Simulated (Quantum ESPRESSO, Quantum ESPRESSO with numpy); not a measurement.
# Carriers in Cd3HgTe4 (ordered alloy, x = 0.75, cubic ordering, run in its primitive cell, cell built by hand), part 6 of 7

Wanted: the gap, valleys, effective masses and constant-relaxation-time transport of Cd3HgTe4 (ordered alloy, x = 0.75, cubic ordering, run in its primitive cell, cell built by hand).

Quantum ESPRESSO 7.5; DFT PBEsol, scalar-relativistic, plane waves, GBRV ultrasoft pseudopotentials.

So far, gap on the ground-state mesh (eV): step 2 (a first look on a coarse mesh) 0.254; step 3 (relaxing the structure) 0.224. The relaxed cell has a = 6.502 Å (conventional setting).

The structure was built from a prototype and need not be the compound's stable phase.

### Step 7. Curvature at the band edges

Central differences along 13 directions give the curvature at each extremum. Two step lengths are used, which the caption names.

Contents of bands.in:

```
&CONTROL
  verbosity = 'high'
  calculation = 'bands'
  prefix      = 'x'
  outdir      = './tmp'
  pseudo_dir  = './pseudo'
/
&SYSTEM
  nbnd = 50
  ibrav       = 0
  nat         = 8
  ntyp        = 3
  ecutwfc     = 40.0
  ecutrho     = 240.0
  occupations = 'smearing'
  smearing    = 'gaussian'
  degauss     = 0.002
/
&ELECTRONS
  diago_full_acc = .true.
  diago_thr_init = 1.0d-9
  conv_thr         = 1.0d-12
  mixing_beta      = 0.7
  electron_maxstep = 100
/
ATOMIC_SPECIES
 Cd    112.4140  Cd.upf
 Hg    200.5920  Hg.upf
 Te    127.6000  Te.upf
CELL_PARAMETERS angstrom
     6.501914432    0.000000000    0.000000000
     0.000000000    6.501914432    0.000000000
     0.000000000    0.000000000    6.501914432
ATOMIC_POSITIONS crystal
 Cd     0.000000000   0.000000000   0.500000000
 Cd     0.000000000   0.500000000   0.000000000
 Cd     0.500000000   0.000000000   0.000000000
 Hg     0.500000000   0.500000000   0.500000000
 Te     0.249214628   0.249214628   0.750785372
 Te     0.249214628   0.750785372   0.249214628
 Te     0.750785372   0.249214628   0.249214628
 Te     0.750785372   0.750785372   0.750785372
K_POINTS crystal
 159
   0.000000000  0.000000000  0.000000000 1
   0.008278495  0.000000000  0.000000000 1
   0.000000000  0.008278495  0.000000000 1
   0.000000000  0.000000000  0.008278495 1
   0.005853780  0.005853780  0.000000000 1
   0.005853780 -0.005853780  0.000000000 1
   0.005853780  0.000000000  0.005853780 1
   0.005853780  0.000000000 -0.005853780 1
      [... 151 more points cut here ...]
```

Launch:

```bash
$ OMP_NUM_THREADS=1 mpirun -n 4 pw.x -nk 4 -in bands.in > bands.out
```

Log:

```text
[banner, memory and clock lines left out]
Program PWSCF v.7.5

     Atomic positions and unit cell read from directory:
     ./tmp/x.save/

     Message from routine setup:
     using ibrav=0 with symmetry is DISCOURAGED, use correct ibrav instead

     G-vector sticks info

     bravais-lattice index     =            0
     lattice parameter (alat)  =      12.2868  a.u.
     unit-cell volume          =    1854.8994 (a.u.)^3
     number of atoms/cell      =            8
     number of atomic types    =            3
     number of electrons       =        72.00
     number of Kohn-Sham states=           50
     kinetic-energy cutoff     =      40.0000  Ry
     charge density cutoff     =     240.0000  Ry
     Exchange-correlation= SLA  PW   PSX  PSC
                           (   1   4  10   8   0   0   0)

     celldm(1)=  12.286838  celldm(2)=   0.000000  celldm(3)=   0.000000
     celldm(4)=   0.000000  celldm(5)=   0.000000  celldm(6)=   0.000000

     crystal axes: (cart. coord. in units of alat)
               a(1) = (   1.000000   0.000000   0.000000 )
               a(2) = (   0.000000   1.000000   0.000000 )
               a(3) = (   0.000000   0.000000   1.000000 )

     reciprocal axes: (cart. coord. in units 2 pi/alat)
               b(1) = (  1.000000  0.000000  0.000000 )
               b(2) = (  0.000000  1.000000  0.000000 )
               b(3) = (  0.000000  0.000000  1.000000 )

     PseudoPot. # 1 for Cd read from file:
     ./pseudo/Cd.upf
     Pseudo is Ultrasoft + core correction, Zval = 12.0
     Using radial grid of  889 points,  6 beta functions with:
                l(1) =   0
                l(2) =   0
                l(3) =   1
                l(4) =   1
                l(5) =   2
                l(6) =   2
     Q(r) pseudized with  6 coefficients,  rinner =    1.000   1.000   1.000
                                                       1.000   1.000

     PseudoPot. # 2 for Hg read from file:
     ./pseudo/Hg.upf
     Pseudo is Ultrasoft + core correction, Zval = 12.0
     Using radial grid of  985 points,  6 beta functions with:
                l(1) =   0
                l(2) =   0
                l(3) =   1
                l(4) =   1
                l(5) =   2
                l(6) =   2
     Q(r) pseudized with  8 coefficients,  rinner =    2.000   2.000   2.000
                                                       2.000   2.000

     PseudoPot. # 3 for Te read from file:
     ./pseudo/Te.upf
     Pseudo is Ultrasoft + core correction, Zval =  6.0
     Using radial grid of  891 points,  5 beta functions with:
                l(1) =   0
                l(2) =   0
                l(3) =   1
                l(4) =   1
                l(5) =   2
     Q(r) pseudized with  6 coefficients,  rinner =    1.800   1.800   1.800
                                                       1.800   1.800

     atomic species   valence    mass     pseudopotential
     Cd               12.00   112.41400     Cd( 1.00)
     Hg               12.00   200.59200     Hg( 1.00)
     Te                6.00   127.60000     Te( 1.00)

     24 Sym. Ops. (no inversion) found

   Cartesian axes

     site n.     atom                  positions (alat units)
         1        Cd     tau(   1) = (   0.0000000   0.0000000   0.5000000  )
         2        Cd     tau(   2) = (   0.0000000   0.5000000   0.0000000  )
         3        Cd     tau(   3) = (   0.5000000   0.0000000   0.0000000  )
         4        Hg     tau(   4) = (   0.5000000   0.5000000   0.5000000  )
         5        Te     tau(   5) = (   0.2492146   0.2492146   0.7507854  )
         6        Te     tau(   6) = (   0.2492146   0.7507854   0.2492146  )
         7        Te     tau(   7) = (   0.7507854   0.2492146   0.2492146  )
         8        Te     tau(   8) = (   0.7507854   0.7507854   0.7507854  )

   Crystallographic axes

     site n.     atom                  positions (cryst. coord.)
         1        Cd     tau(   1) = (  0.0000000  0.0000000  0.5000000  )
         2        Cd     tau(   2) = (  0.0000000  0.5000000  0.0000000  )
         3        Cd     tau(   3) = (  0.5000000  0.0000000  0.0000000  )
         4        Hg     tau(   4) = (  0.5000000  0.5000000  0.5000000  )
         5        Te     tau(   5) = (  0.2492146  0.2492146  0.7507854  )
         6        Te     tau(   6) = (  0.2492146  0.7507854  0.2492146  )
         7        Te     tau(   7) = (  0.7507854  0.2492146  0.2492146  )
         8        Te     tau(   8) = (  0.7507854  0.7507854  0.7507854  )

     number of k points=   159  Gaussian smearing, width (Ry)=  0.0020
                       cart. coord. in units 2pi/alat
        k(    1) = (   0.0000000   0.0000000   0.0000000), wk =   0.0125786
        k(    2) = (   0.0082785   0.0000000   0.0000000), wk =   0.0125786
        k(    3) = (   0.0000000   0.0082785   0.0000000), wk =   0.0125786
        k(    4) = (   0.0000000   0.0000000   0.0082785), wk =   0.0125786
        k(    5) = (   0.0058538   0.0058538   0.0000000), wk =   0.0125786
        k(    6) = (   0.0058538  -0.0058538   0.0000000), wk =   0.0125786
        [...]

                       cryst. coord.
        k(    1) = (   0.0000000   0.0000000   0.0000000), wk =   0.0125786
        k(    2) = (   0.0082785   0.0000000   0.0000000), wk =   0.0125786
        k(    3) = (   0.0000000   0.0082785   0.0000000), wk =   0.0125786
        k(    4) = (   0.0000000   0.0000000   0.0082785), wk =   0.0125786
        k(    5) = (   0.0058538   0.0058538   0.0000000), wk =   0.0125786
        k(    6) = (   0.0058538  -0.0058538   0.0000000), wk =   0.0125786
        [...]

     Dense  grid:   116489 G-vectors     FFT dimensions: (  64,  64,  64)

     Smooth grid:    63317 G-vectors     FFT dimensions: (  50,  50,  50)

     Dynamical RAM for                 wfc:       6.05 MB

     Dynamical RAM for     wfc (w. buffer):       6.05 MB

     Dynamical RAM for           str. fact:       5.33 MB

     Dynamical RAM for           local pot:       0.00 MB

     Dynamical RAM for          nlocal pot:      14.99 MB

     Dynamical RAM for                qrad:       3.73 MB

     Dynamical RAM for          rho,v,vnew:      11.33 MB

     Dynamical RAM for           G-vectors:       7.15 MB

     Dynamical RAM for          h,s,v(r/c):       0.46 MB

     Dynamical RAM for          <psi|beta>:       0.09 MB

     Dynamical RAM for                 psi:      12.09 MB

     Dynamical RAM for                hpsi:      12.09 MB

     Dynamical RAM for                spsi:      12.09 MB

     Dynamical RAM for      wfcinit/wfcrot:      12.15 MB

     Dynamical RAM for           addusdens:      85.76 MB

     The potential is recalculated from file :
     ./tmp/x.save/charge-density

     negative rho (up, down):  5.970E-02 0.000E+00
     Starting wfcs are   52 randomized atomic wfcs

     Band Structure Calculation
     Davidson diagonalization with overlap

     Computing kpt #:     1  of    40 on this pool

     Computing kpt #:     2  of    40 on this pool

     Computing kpt #:     3  of    40 on this pool

     Computing kpt #:     4  of    40 on this pool

     Computing kpt #:     5  of    40 on this pool

     Computing kpt #:     6  of    40 on this pool

     Computing kpt #:     7  of    40 on this pool

     Computing kpt #:     8  of    40 on this pool

     Computing kpt #:     9  of    40 on this pool

     Computing kpt #:    10  of    40 on this pool

     Computing kpt #:    11  of    40 on this pool

     Computing kpt #:    12  of    40 on this pool

     Computing kpt #:    13  of    40 on this pool

     Computing kpt #:    14  of    40 on this pool

     Computing kpt #:    15  of    40 on this pool

     Computing kpt #:    16  of    40 on this pool

[...]
Computing kpt #:    33  of    40 on this pool

     Computing kpt #:    34  of    40 on this pool

     Computing kpt #:    35  of    40 on this pool

     Computing kpt #:    36  of    40 on this pool

     Computing kpt #:    37  of    40 on this pool

     Computing kpt #:    38  of    40 on this pool

     Computing kpt #:    39  of    40 on this pool

     Computing kpt #:    40  of    40 on this pool

     ethr =  1.00E-09,  avg # of iterations = 71.3

     End of band structure calculation

          k = 0.0000 0.0000 0.0000 (  7881 PWs)   bands (ev):

    -6.2451  -5.6580  -5.6580  -5.6580  -3.1313  -3.1313  -3.1313  -3.0280
    -3.0124  -3.0124  -3.0124  -2.9771  -2.9771  -2.9004  -2.9004  -2.8771
    -2.6543  -2.6543  -2.6543  -1.3592  -1.3592  -1.3253  -1.3253  -1.3253
     0.0762   0.7569   0.7569   3.1410   3.1410   3.1410   3.1949   3.1949
     3.1949   5.1228   5.1228   5.1228   5.3469   7.1245   7.5972   7.5972
     7.5972   7.7109   7.7109   9.5496   9.5496   9.5496  12.3195  13.4891
    13.6895  13.6895

          k = 0.0083 0.0000 0.0000 (  7941 PWs)   bands (ev):

    -6.2450  -5.6581  -5.6580  -5.6580  -3.1313  -3.1313  -3.1313  -3.0280
    -3.0125  -3.0125  -3.0124  -2.9771  -2.9771  -2.9004  -2.9004  -2.8771
    -2.6545  -2.6543  -2.6543  -1.3593  -1.3592  -1.3253  -1.3252  -1.3252
     0.0765   0.7569   0.7573   3.1408   3.1410   3.1410   3.1945   3.1949
     3.1949   5.1115   5.1223   5.1223   5.3582   7.1251   7.5971   7.5980
     7.5980   7.7116   7.7116   9.5486   9.5503   9.5503  12.3210  13.4873
    13.6868  13.6876

          k = 0.0000 0.0083 0.0000 (  7941 PWs)   bands (ev):

    -6.2450  -5.6581  -5.6580  -5.6580  -3.1313  -3.1313  -3.1313  -3.0280
    -3.0125  -3.0125  -3.0124  -2.9771  -2.9771  -2.9004  -2.9004  -2.8771
    -2.6545  -2.6543  -2.6543  -1.3593  -1.3592  -1.3253  -1.3252  -1.3252
     0.0765   0.7569   0.7573   3.1408   3.1410   3.1410   3.1945   3.1949
[...]
13.6868  13.6876

          k = 0.0000 0.0000 0.0083 (  7941 PWs)   bands (ev):

[...]
3.1949   5.1115   5.1223   5.1223   5.3582   7.1251   7.5971   7.5980
     7.5980   7.7116   7.7116   9.5486   9.5503   9.5503  12.3210  13.4873
    13.6868  13.6876

     [... levels at further points cut ...]
          k = 0.0179-0.0179-0.0179 (  7947 PWs)   bands (ev):

    -6.2438  -5.6586  -5.6584  -5.6584  -3.1312  -3.1312  -3.1308  -3.0277
    -3.0129  -3.0129  -3.0127  -2.9769  -2.9769  -2.9005  -2.9005  -2.8773
    -2.6549  -2.6549  -2.6546  -1.3598  -1.3598  -1.3265  -1.3248  -1.3248
     0.0802   0.7602   0.7602   3.1374   3.1374   3.1439   3.1884   3.1957
     3.1957   5.0059   5.1195   5.1195   5.4564   7.1327   7.6035   7.6035
     7.6069   7.7213   7.7213   9.5449   9.5548   9.5548  12.3404  13.4633
    13.6565  13.6565

     XML data file, pseudopotentials, collected wavefunctions
```

It took 2.5 min on 4 MPI ranks of AMD EPYC 9R45, shared host; peak memory 0.17 GiB.

Numbers from this step:

```yaml
gap: 0.2241 eV
least_direct_gap_at_the_extrema: 0.2241 eV
```

Principal masses from central differences at 0.008 and 0.03 1/Å; none where several bands meet, where no mass tensor could be fitted or where the gap at the point is too small for a parabola; 0.04 and 0.08 1/Å away from Γ, extrapolated to zero step, since the plane-wave count jumps with k. Band extrema:

| band | point | k1 | k2 | k3 | valleys in the zone | degeneracy | E - E_VBM (eV) | direct gap there (eV) | m1 (m_e) | m2 (m_e) | m3 (m_e) | DOS mass of one valley (m_e) | conductivity mass (m_e) | non-parabolicity (1/eV) |
| --- | --- | --- | --- | --- | --- | --- | --- | --- | --- | --- | --- | --- | --- | --- |
| conduction | Γ | 0 | 0 | 0 | 1 | 1 | 0.2241 | 0.2241 | 0.0216 | 0.0216 | 0.0216 | 0.0216 | 0.0216 | 4 |
| conduction | R | -0.5 | -0.5 | -0.5 | 1 | 1 | 0.8209 | 1.549 | 0.16 | 0.16 | 0.16 | 0.16 | 0.16 | - |
| valence | Γ | 0 | 0 | 0 | 1 | 3 | 0 | 0.2241 | - | - | - | - | - | - |

Cartesian directions of the cell. Directional masses, by row:

| band | point | branch from the edge | offset from the edge (eV) | m along 100 (m_e) | m along 010 (m_e) | m along 001 (m_e) | m along 110 (m_e) | m along 101 (m_e) | m along 011 (m_e) | m along 111 (m_e) |
| --- | --- | --- | --- | --- | --- | --- | --- | --- | --- | --- |
| conduction | Γ | 1 | 0 | 0.0216 | 0.0216 | 0.0216 | 0.0216 | 0.0216 | 0.0216 | 0.0216 |
| conduction | R | 1 | 0 | 0.16 | 0.16 | 0.16 | 0.16 | 0.16 | 0.16 | 0.16 |
| valence | Γ | 1 | 0 | 0.485 | 0.485 | 0.485 | 2.44 | 2.44 | 2.44 | 1.05 |
| valence | Γ | 2 | 0 | 0.485 | 0.485 | 0.485 | 0.486 | 0.486 | 0.486 | 1.05 |
| valence | Γ | 3 | 0 | 0.0216 | 0.0216 | 0.0216 | 0.0209 | 0.0209 | 0.0209 | 0.0207 |

The band alignment (eV, zero at the valence-band maximum):

|  | energy (eV) |
| --- | --- |
| conduction Γ | 0.22 |
| conduction R | 0.82 |
| valence Γ | 0.00 |
| valence Γ | 0.00 |
| valence Γ | 0.00 |

The refined gap is 0.224 eV, within a few meV of the value on the ground-state mesh. The valence top is threefold here, which spin–orbit coupling would split.

### Step 8. Transport from the interpolated bands

Boltzmann transport with one relaxation time: doping only moves the chemical potential, and τ drops out of the Seebeck and Hall coefficients.

This step: DFT PBEsol, scalar-relativistic, plane waves, GBRV ultrasoft pseudopotentials (Quantum ESPRESSO with numpy post-processing).

This step gave:

| Property | Result |
| --- | --- |
| hole density-of-states mass at 300 K | 1.28 m_e, all valleys |
| electron density-of-states mass at 300 K | 0.0535 m_e, all valleys; rough where light |
| gap used | 0.2241 eV |

(Continued in part 7 of 7.)

[Launcher and loader lines and one remark on files are left out of these logs.]

[Logs are printed without paths, hosts, clocks, repeated set-up lines and the standing remarks that a program may print on its own settings, such as how far it seeks lower states.]

[Hosts, paths, dates, database ids (printed as entryN), source tags and the programs' standing remarks are cut or masked in the printed files.]
